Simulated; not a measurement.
# Ag wire along [110], 4 atoms a period: bands by functional and under strain, part 2 of 3

Wanted: the relaxed geometry and the bands of the Ag wire along [110], 4 atoms a period.

DFT PBE, plane waves, PAW; relaxation of a wire's period (the session's first sound run).

So far. Step 2 (The relaxed wire): The cell's length comes to 2.803 Å with spin left out.

## (3) The perfect wire

This step: DFT PBE, plane waves, PAW; channels and complex bands of a perfect wire.

At the relaxed period the Bloch states of the perfect wire are found at each energy: those that move forward count the open channels, and those that decay describe how a disturbance dies away inside the wire itself. An energy step of 0.035 eV is under the 0.039 eV that the program asks for its thermal average at 300 K.

input.yaml reads:

```yaml
crystal:
  lattice:
    - [10.95, 0.0, 0.0]
    - [0.0, 9.734, 0.0]
    - [0.0, 0.0, 2.8034615811]
  atoms:
    - { symbol: Ag, position: [0.325325184, 0.500025331, 0.0] }
    - { symbol: Ag, position: [0.674674816, 0.500025331, 0.0] }
    - { symbol: Ag, position: [0.5, 0.34059012, 0.5] }
    - { symbol: Ag, position: [0.5, 0.659460541, 0.5] }
kpoints:
  mp_grid: { grid: [1, 1, 29] }
  band_path: { path: ["Γ", Z], npoints: 50 }
scf:
  occupations: { method: fermi_dirac, width: 0.05 }
hamiltonian:
  xc: pbe
output:
  transmission:
    e_range: [-2, 2]
    de: 0.035
    kmesh: [1, 1]
    reduced_basis: true
    leads: [[0, 0]]
  dos: { e_range: [-5, 4] }
  write_potential: true
  write_density: true
  volumetric_format: npy
  elf: true
```

The run is started by

```
> dft run input.yaml --threads 8 --pin off --max-ram 16384MiB --backend cpu --events-out ev --progress --plain --runs-dir out
```

Numbers of over 12 decimals in the logs are rounded to 6 here.

Log:

```text
[...]
Crystal: 4 atoms, lattice volume = 298.813 Å³
Basis set: ecut = 420 eV, 5841 PW (Γ)
Bands: 46, of which v1, the nominal top of the filled ones, is band 38 counted from 1 (37 counted from 0)
Symmetry: 8 space group operations
[...]
k-points: 15 of 29
[...]
SCF iter   1: F=—  HF=-30359.455060 eV  |F-HF|=—  |Δ(HF+E_count)|=         —  Δρ=1.09e-3  dr2=6.74e-3  ethr=1.77e-3  ⟨swp⟩=7.1  Hψ=2771  notcnv=0  defer=8
[...]
SCF iter   7: F=-30359.458661 eV  HF=-30359.458661 eV  |F-HF|=1.06e-8  |Δ(HF+E_count)|=   2.14e-7  Δρ=2.48e-6  dr2=2.19e-8  ethr=1.32e-10  ⟨swp⟩=10.3  Hψ=2242  notcnv=0
SCF 1 converged in 7 iterations: F = -30359.458661 eV  dr2 = 2.19e-8
[...]
NSCF: frozen V_eff on 51 k-points
transmission: 4 of 24 steps passed
transmission: 8 of 24 steps passed
[...]
transmission: 24 of 24 steps passed
WARN: The output density's exchange-correlation potential varies sharply where the density is thin. Do not read a vacuum level from v_tot or v_xc, or from such a field of the output density. On a cell that repeats whose density bears no net charge and no dipole along the vacuum's axis use v_es (v_loc + v_h of the components); under efield.dipole_correction with no amplitude use v_es + v_field, which holds any externa [...]
SCF converged after 7 iterations
Free energy (F): -30359.458661 eV
[...]
Internal energy: -30359.447608 eV  (E = F + TS)
E sigma→0 (E₀):  -30359.453135 eV
Entropy (-TS):   -0.011053 eV (-2.763 meV/atom)
Fermi energy:    0.722871 eV
[...]
--- Band table (eV; the first three rows and the last of 15) ---
  k-point 0: bands = [... 34 lower, -2.0534, -2.0408, -1.9795, -1.0309, -0.4877, 1.2755, 2.0342, 2.0481, ... 4 higher]
  k-point 1: bands = [... 34 lower, -2.0668, -2.0559, -2.0030, -1.0014, -0.4618, 1.3025, 2.0713, 2.0955, ... 4 higher]
  k-point 2: bands = [... 34 lower, -2.1028, -2.0963, -2.0675, -0.9170, -0.3860, 1.3820, 2.1807, 2.2334, ... 4 higher]
  k-point 14: bands = [... 34 lower, -1.9788, -1.9094, 1.5186, 2.3145, 3.0895, 3.6447, 5.2400, 5.5565, ... 4 higher]
--- Transmission ---
  basis      : 941 plane waves across, 4 finite elements along
  points     : 1, standing for a mesh of 1 x 1
  filling    : by the input's occupations and mesh, since the crystals that have channels conduct as metals do. If one of these is a semiconductor, that mesh has misplaced its level
  energies   : 115 from -2.000000 to 1.990000 eV about the Fermi level, 0.035000 eV apart; the leads are filled to 0.000000 eV, and channels, transmission and decay are at -0.005000 eV
  crystal 0  : Ag4, at the sites [0, 0], period 2.8035 Å: whole cells are its period
    offset         : up to 0.0000 Å between an atom of the period and one for which it stands
    filled         : 25.8 meV over the level at which it is neutral
    channels       : 3.000000e0 a spin
    conductance    : 2.1808e14 S/m² at 300 K; may be off by some 0.0 % by where its bands' edges are placed, 0.0 % from the distance to neutral
```

Run time: 53 s. Hardware: 8 threads of Arm Neoverse V2, shared host; peak memory 2 GiB; 5.5 min of CPU time.

Reading the cycles: dr2 is the Hartree energy of the density residual (eV), the measure of convergence; HF is the Harris–Foulkes estimate of the energy, which meets the free energy F at convergence.

This step gave:

- energy at zero smearing: -30359.4531 eV
- channels at the energy nearest the Fermi level, one spin: 3
- conductance of the lead as this run defines it: 3.000 G₀
- band gap: 0 eV

The open channels of the lead, one spin by energy, zero at the Fermi level:

energy (eV), open channels of the lead, one spin and a bar from the least value:
```
   -2.000       1.00 
   -1.790       1.00 
   -1.615       2.00 ######
   -1.405       2.00 ######
   -1.195       3.00 ############
   -0.985       3.00 ############
   -0.810       3.00 ############
   -0.600       3.00 ############
   -0.390       3.00 ############
   -0.215       3.00 ############
   -0.005       3.00 ############
    0.205       3.00 ############
    0.415       3.00 ############
    0.590       4.00 ##################
    0.800       4.00 ##################
    1.010       4.00 ##################
    1.185       3.00 ############
    1.395       6.00 ##############################
    1.605       6.00 ##############################
    1.815       6.00 ##############################
```

The slowest values at each energy, most degenerate partners merged, listed up to 1.5 1/Å. Im kz of the slowest decaying states against energy, zero at the Fermi level:

```csv
energy (eV),decay 1 (Å⁻¹),decay 2 (Å⁻¹),decay 3 (Å⁻¹),decay 4 (Å⁻¹)
-2.000,0.206,0.334,0.365,0.369
-1.790,0.0841,0.331,0.360,0.413
-1.615,0.286,0.375,0.424,0.461
-1.405,0.206,0.387,0.430,0.506
-1.195,0.394,0.432,0.538,0.549
-0.985,0.396,0.428,0.545,0.569
-0.810,0.395,0.421,0.549,0.551
-0.600,0.390,0.407,0.526,0.552
-0.390,0.381,0.387,0.497,0.553
-0.215,0.363,0.371,0.470,0.552
-0.005,0.323,0.355,0.436,0.548
0.205,0.265,0.335,0.400,0.543
0.415,0.171,0.309,0.362,0.536
0.590,0.283,0.327,0.528,0.641
0.800,0.245,0.278,0.518,0.637
1.010,0.193,0.216,0.505,0.632
1.185,0.00587,0.131,0.141,0.492
1.395,0.475,0.617,0.836,0.845
1.605,0.455,0.606,0.807,0.855
1.815,0.432,0.593,0.777,0.865
```

Electronic bands along the path, in eV, zero at the Fermi level:

```csv
point,band 36,band 37,band 38,band 39,band 40,band 41,band 42,band 43
Γ,-2.76,-2.70,-1.75,-1.21,0.55,1.31,1.33,3.29
halfway,-2.94,-2.91,-0.55,-0.04,1.80,2.96,3.28,5.04
Z,-2.63,1.13,1.25,2.43,2.99,4.44,4.75,5.21
```

Electrostatic potential energy in the ca plane at fractional y = 0.500, with atoms of Ag within 0.2 Å of it. With pseudopotentials it is smooth inside the atoms' cores, unlike the true potential.

Ten even steps from '0' (-38 eV) to '9' (5 eV), each cell a mean:
```
999999999999999
999999999999999
999999999999999
999999999999999
999999999999999
666789999998766
112357899875321
000136888863100
001257899875210
556788999988765
999999999999999
999999999999999
999999999999999
888899999999888
223568999986532
000136888863100
000136888863100
234578999987543
888899999999888
999999999999999
999999999999999
999999999999999
999999999999999
999999999999999
```
Columns run along c (2.8 Å; values clipped at the 3rd and 97th percentile), rows up along a (10.9 Å). Atoms in or near the plane, at fractional coordinates: Ag at (0.00, 0.33), Ag at (0.00, 0.67).

ELF in the ca plane at fractional y = 0.500, with atoms of Ag within 0.2 Å of it. It is the smooth field of the valence electrons, not physical close to the nuclei.

Ten even steps from '0' (0.00) to '9' (0.83), each cell a mean:
```
000000000000000
000000000000000
000000000000000
111111100111111
221111111111112
433322222222333
776542222224567
998653222235689
876542222224567
443322222222334
221111111111112
111111111111111
111111111111111
222211122111222
655432222223455
987643222234678
987653222235678
655432222223455
222221111112222
111111111111111
000000000000000
000000000000000
000000000000000
000000000000000
```
Columns run along c (2.8 Å), rows up along a (10.9 Å). Atoms in or near the plane, at fractional coordinates: Ag at (0.00, 0.33), Ag at (0.00, 0.67).

Valence density in the ca plane at fractional y = 0.500, with atoms of Ag within 0.2 Å of it. It is the smooth field of the valence electrons, not physical close to the nuclei.

Ten steps, logarithmic in the rise over the least value, from '_' (0 e/Å³) to '@' (19 e/Å³), each cell a mean:
```
______________________________
______________________________
______________________________
______________________________
..____________________________
==----::....________....::----
%%%%##++==::........::==++##%%
@@@@%%##++--::....::--++##%%@@
%%%%##**==::::....::::==**##%%
++====--::............::--====
..............................
________................______
..............................
::::::....................::::
##**++==--::........::--==++**
@@@@%%##++--::....::--++##%%@@
@@@@%%##++--::....::--++##%%@@
****++==--::........::--==++**
::::......____________......::
______________________________
______________________________
______________________________
______________________________
______________________________
```
Columns run along c (2.8 Å), rows up along a (10.9 Å). Atoms in or near the plane, at fractional coordinates: Ag at (0.00, 0.33), Ag at (0.00, 0.67).

By hand: the program gives 2.1808 × 10^14 S/m² over the cell's cross-section of 106.59 Å² = 1.066 × 10^-18 m², so one cell conducts 2.324 × 10^-4 S. Divided by G0 = 2e²/h = 7.748 × 10^-5 S this is 3.00 G0, a resistance of 4.30 kΩ.

At the computed energy nearest the Fermi level there are 3 channels a spin, and the thermal average gives 3.00 G₀.

## (4) Levels at the same atoms, level LDA, cutoff 420 eV

This step: DFT LDA, plane waves, PAW; bands of a perfect wire at the PBE geometry.

The atoms stay at the PBE geometry and the functional changes. At fixed atoms LDA and the gradient-corrected functionals usually give like bands; this run checks that. Against the first PBE run of this kind, the mesh along the wire has 22 points against 29.

input.yaml, the sections that differ from step 3:

```yaml
kpoints:
  mp_grid: { grid: [1, 1, 22] }
  band_path: { path: ["Γ", Z], npoints: 50 }
hamiltonian:
  xc: lda
# crystal, scf: as in step 3
# output: removed
```

Log:

```text
[...]
Crystal: 4 atoms, lattice volume = 298.813 Å³
Basis set: ecut = 420 eV, 5841 PW (Γ)
Bands: 46, of which v1, the nominal top of the filled ones, is band 38 counted from 1 (37 counted from 0)
Symmetry: 8 space group operations
[...]
k-points: 12 of 22
[...]
SCF iter   1: F=—  HF=-29828.379018 eV  |F-HF|=—  |Δ(HF+E_count)|=         —  Δρ=5.42e-3  dr2=7.78e-2  ethr=1.77e-3  ⟨swp⟩=7.5  Hψ=2258  notcnv=0  defer=5
[...]
SCF iter   7: F=-29828.360225 eV  HF=-29828.360225 eV  |F-HF|=9.42e-9  |Δ(HF+E_count)|=   7.69e-9  Δρ=2.93e-6  dr2=2.56e-8  ethr=1.32e-10  ⟨swp⟩=10.2  Hψ=1734  notcnv=0
SCF 1 converged in 7 iterations: F = -29828.360225 eV  dr2 = 2.56e-8
[...]
SCF converged after 7 iterations
Free energy (F): -29828.360225 eV
[...]
Internal energy: -29828.347844 eV  (E = F + TS)
E sigma→0 (E₀):  -29828.354035 eV
Entropy (-TS):   -0.012381 eV (-3.095 meV/atom)
Fermi energy:    0.378271 eV
[...]
--- Band table (eV; the first three rows and the last of 12) ---
  k-point 0: bands = [... 34 lower, -2.3695, -2.3589, -2.2972, -1.4342, -0.8975, 0.8985, 1.6595, 1.7161, ... 4 higher]
  k-point 1: bands = [... 34 lower, -2.3936, -2.3850, -2.3383, -1.3831, -0.8528, 0.9450, 1.7428, 1.7824, ... 4 higher]
  k-point 2: bands = [... 34 lower, -2.4542, -2.4491, -2.4432, -1.2417, -0.7241, 1.0800, 1.9750, 1.9801, ... 4 higher]
  k-point 11: bands = [... 34 lower, -2.2947, -2.2282, 1.4276, 1.5462, 2.7243, 3.2804, 4.7278, 5.0289, ... 4 higher]
```

Run time: 3.1 s. Hardware: 8 threads; peak memory 0.85 GiB; 23 s of CPU time.

This step gave:

```
energy at zero smearing : -29828.3540 eV
```

Electronic bands along the path, in eV, zero at the Fermi level:

```csv
point,band 36,band 37,band 38,band 39,band 40,band 41,band 42,band 43
Γ,-2.74,-2.68,-1.81,-1.28,0.52,1.28,1.34,3.26
halfway,-2.93,-2.92,-0.62,-0.12,1.75,3.02,3.26,5.03
Z,-2.61,1.05,1.17,2.35,2.90,4.35,4.65,5.18
```

Bands cross the Fermi level, as under PBE at the relaxed period.

## (5) Levels at the same atoms, level PBEsol, cutoff 420 eV

This step: DFT PBEsol, plane waves, PAW; bands of a perfect wire at the PBE geometry.

The atoms stay at the PBE geometry and the functional changes. At fixed atoms LDA and the gradient-corrected functionals usually give like bands; this run checks that. Against the first PBE run of this kind, the mesh along the wire has 22 points against 29.

Edit input.yaml of step 4 so:

```diff
@@ -16,2 +16,2 @@
 hamiltonian:
-  xc: lda
+  xc: pbesol
```

Log:

```text
[...]
Crystal: 4 atoms, lattice volume = 298.813 Å³
Basis set: ecut = 420 eV, 5841 PW (Γ)
Bands: 46, of which v1, the nominal top of the filled ones, is band 38 counted from 1 (37 counted from 0)
Symmetry: 8 space group operations
[...]
k-points: 12 of 22
[...]
--- Band table (eV; the first three rows and the last of 12) ---
  k-point 0: bands = [... 34 lower, -2.1257, -2.1137, -2.0521, -1.1508, -0.6097, 1.1924, 1.9231, 1.9749, ... 4 higher]
  k-point 1: bands = [... 34 lower, -2.1492, -2.1398, -2.0930, -1.0996, -0.5650, 1.2391, 2.0062, 2.0403, ... 4 higher]
  k-point 2: bands = [... 34 lower, -2.2081, -2.2040, -2.1975, -0.9579, -0.4362, 1.3746, 2.2307, 2.2433, ... 4 higher]
  k-point 11: bands = [... 34 lower, -2.0472, -1.9787, 1.6969, 1.8218, 2.9904, 3.5516, 5.0609, 5.3628, ... 4 higher]
[key lines of the parts left out:]
SCF converged after 7 iterations
Free energy (F): -30085.371585 eV
Fermi energy:    0.663882 eV
```

Elapsed: 3.2 s, on 8 threads; peak memory 0.86 GiB.

Bands cross the Fermi level, as under PBE at the relaxed period.

## (6) Another level of theory, level r2SCAN, cutoff 500 eV

This step: DFT r2SCAN, plane waves, PAW; bands of a perfect wire at the PBE geometry.

The atoms stay at the PBE geometry and the functional changes. r2SCAN also reads the kinetic-energy density; it often gives larger moments and wider gaps than PBE, at a higher cost. Against the first PBE run of this kind, the cutoff is 500 eV against 420 and the mesh along the wire has 22 points against 29.

Edit input.yaml of step 5 so:

```diff
@@ -16,2 +16,2 @@
 hamiltonian:
-  xc: pbesol
+  xc: r2scan
```

Log:

```text
[...]
Crystal: 4 atoms, lattice volume = 298.813 Å³
Basis set: ecut = 500 eV, 7595 PW (Γ), exchange–correlation on 320×288×96 points (64 copies of the dense FFT grid, shifted against one another)
Bands: 46, of which v1, the nominal top of the filled ones, is band 38 counted from 1 (37 counted from 0)
Symmetry: 8 space group operations
[...]
k-points: 12 of 22
[...]
--- Band table (eV; the first three rows and the last of 12) ---
  k-point 0: bands = [... 34 lower, -2.3677, -2.3480, -2.2822, -1.0964, -0.5337, 1.3803, 2.1010, 2.1783, ... 4 higher]
  k-point 1: bands = [... 34 lower, -2.3874, -2.3735, -2.3217, -1.0445, -0.4875, 1.4279, 2.1833, 2.2438, ... 4 higher]
  k-point 2: bands = [... 34 lower, -2.4373, -2.4351, -2.4233, -0.8987, -0.3533, 1.5668, 2.4195, 2.4350, ... 4 higher]
  k-point 11: bands = [... 34 lower, -2.2681, -2.2013, 1.9572, 2.0632, 3.3025, 3.8838, 5.3751, 5.6848, ... 4 higher]
[key lines of the parts left out:]
SCF converged after 7 iterations
Free energy (F): -30412.433817 eV
Fermi energy:    0.845627 eV
```

Wall time 6.1 s (8 threads); peak memory 1.5 GiB; 46 s of CPU time.

The electronic bands at the labelled points (eV, zero at the Fermi level):

```csv
point,band 36,band 37,band 38,band 39,band 40,band 41,band 42,band 43
Γ,-3.19,-3.13,-1.94,-1.38,0.53,1.26,1.33,3.36
halfway,-3.37,-3.22,-0.68,-0.15,1.82,3.03,3.25,5.14
Z,-3.05,1.11,1.22,2.46,3.04,4.53,4.84,5.38
```

Bands cross the Fermi level, as under PBE at the relaxed period.

## (7) Two-component spinors

This step: DFT PBE, plane waves, fully relativistic PAW; bands of a perfect wire with spin-orbit coupling.

Spin-orbit coupling mixes the spins and splits bands that cross or touch without it, so it can open or close channels. Fully relativistic datasets take the place of the scalar ones. Against the first PBE run of this kind, the mesh along the wire has 18 points against 29.

Edit input.yaml of step 6 so:

```diff
@@ -11,3 +11,3 @@
 kpoints:
-  mp_grid: { grid: [1, 1, 22] }
+  mp_grid: { grid: [1, 1, 18] }
   band_path: { path: ["Γ", Z], npoints: 50 }
@@ -16,2 +16,6 @@
 hamiltonian:
-  xc: r2scan
+  xc: pbe
+  pseudopotentials: { kind: paw_fr }
+magnetization:
+  noncollinear: true
+  spin_orbit: true
```

Log:

```text
[...]
non-collinear run that drives no moment, with spin-orbit: no starting moment large enough to seed its density (crystal.atoms[].spin), no starting occupations that ask for one, no magnetisation constraint and no magnetic field, so the semilocal B_xc is pinned to zero
Crystal: 4 atoms, lattice volume = 298.813 Å³
Basis set: ecut = 420 eV, 5841 PW (Γ)
Bands: 92, of which v1, the nominal top of the filled ones, is band 76 counted from 1 (75 counted from 0)
Symmetry: 8 space group operations + 8 with time reversal
[...]
k-points: 10 of 18
Projection manifold: j_resolved (fully-relativistic pseudo-atomic orbitals)
[...]
SCF iter   1: F=—  HF=-30369.415758 eV  |F-HF|=—  |Δ(HF+E_count)|=         —  Δρ=2.26e-2  dr2=2.24e0  dr2_m=0.00e0 (ungated)  ethr=2.91e-3  |M|=0.00e0 ∫|m|=0.00e0 μB  |m|>n=0.0e0 m-floor=0.0e0 τ_xc=0.0e0  β_m=1.00  ⟨swp⟩=3.7  Hψ=2972  notcnv=0
[...]
spin=Noncollinear: LDOS preconditioning applied to the charge; magnetization (m_x, m_y, m_z) channels mix plain (no charge-response kernel on spin).
SCF iter   2: F=—  HF=-30369.794977 eV  |F-HF|=—  |Δ(HF+E_count)|=   3.79e-1  Δρ=3.25e-2  dr2=3.34e0  dr2_m=0.00e0 (ungated)  ethr=2.91e-3  |M|=0.00e0 ∫|m|=0.00e0 μB  |m|>n=0.0e0 m-floor=0.0e0 τ_xc=0.0e0  β_m=0.57  ⟨swp⟩=3.4  Hψ=1065  notcnv=0  defer=28
[...]
SCF iter   8: F=-30368.844693 eV  HF=-30368.844693 eV  |F-HF|=1.13e-8  |Δ(HF+E_count)|=   1.92e-7  Δρ=4.60e-6  dr2=5.59e-8  dr2_m=0.00e0 (ungated)  ethr=1.32e-10  |M|=0.00e0 ∫|m|=0.00e0 μB  |m|>n=0.0e0 m-floor=0.0e0 τ_xc=0.0e0  ⟨swp⟩=12.6  Hψ=1998  notcnv=0
SCF 1 converged in 8 iterations: F = -30368.844693 eV  dr2 = 5.59e-8
[...]
SCF converged after 8 iterations
Magnetization: |M| = 0.0000 μB,  M = (+0.0000, +0.0000, +0.0000) μB
Absolute magnetization: 0.0000 μB (∫|m|)
  site 0: m = (+0.0000, +0.0000, +0.0000) μB, |m| = 0.0000 μB  (R = 1.16 Å)
  site 1: m = (+0.0000, +0.0000, +0.0000) μB, |m| = 0.0000 μB  (R = 1.16 Å)
  site 2: m = (+0.0000, +0.0000, +0.0000) μB, |m| = 0.0000 μB  (R = 1.16 Å)
  site 3: m = (+0.0000, +0.0000, +0.0000) μB, |m| = 0.0000 μB  (R = 1.16 Å)
Free energy (F): -30368.844693 eV
[...]
Internal energy: -30368.835449 eV  (E = F + TS)
E sigma→0 (E₀):  -30368.840071 eV
Entropy (-TS):   -0.009244 eV (-2.311 meV/atom)
Fermi energy:    0.678842 eV
[...]
--- Band table (eV; the first three rows and the last of 10) ---
  k-point 0: bands = [... 72 lower, -1.9132, -1.9132, -1.0184, -1.0184, -0.4823, -0.4823, 1.2778, 1.2778, ... 12 higher]
  k-point 1: bands = [... 72 lower, -1.9517, -1.9517, -0.9444, -0.9444, -0.4163, -0.4163, 1.3472, 1.3472, ... 12 higher]
  k-point 2: bands = [... 72 lower, -2.0438, -2.0438, -0.7429, -0.7429, -0.2286, -0.2286, 1.5462, 1.5462, ... 12 higher]
  k-point 9: bands = [... 72 lower, 1.8489, 1.8489, 1.9744, 1.9744, 3.1443, 3.1443, 3.6943, 3.6943, ... 12 higher]
```

It took 42 s on 8 threads; peak memory 3.1 GiB.

This step gave:

* energy at zero smearing: -30368.8401 eV

Electronic bands along the path, in eV, zero at the Fermi level:

```csv
point,band 73,band 74,band 75,band 76,band 77,band 78,band 79,band 80
Γ,-2.59,-2.59,-1.70,-1.70,-1.16,-1.16,0.60,0.60
halfway,-2.82,-2.82,-0.50,-0.50,0.00,0.00,1.84,1.84
Z,1.17,1.17,1.30,1.30,2.47,2.47,3.02,3.02
```

Bands cross the Fermi level, as under PBE at the relaxed period, with no moment.

(Part 2 of 3 ends here.)

[Logs are printed without paths, hosts, clocks, repeated set-up lines and the standing remarks that a program may print on its own settings, such as how far it seeks lower states.]

[Hosts, paths, dates, database ids (printed as entryN), source tags and the programs' standing remarks are cut or masked in the printed files.]
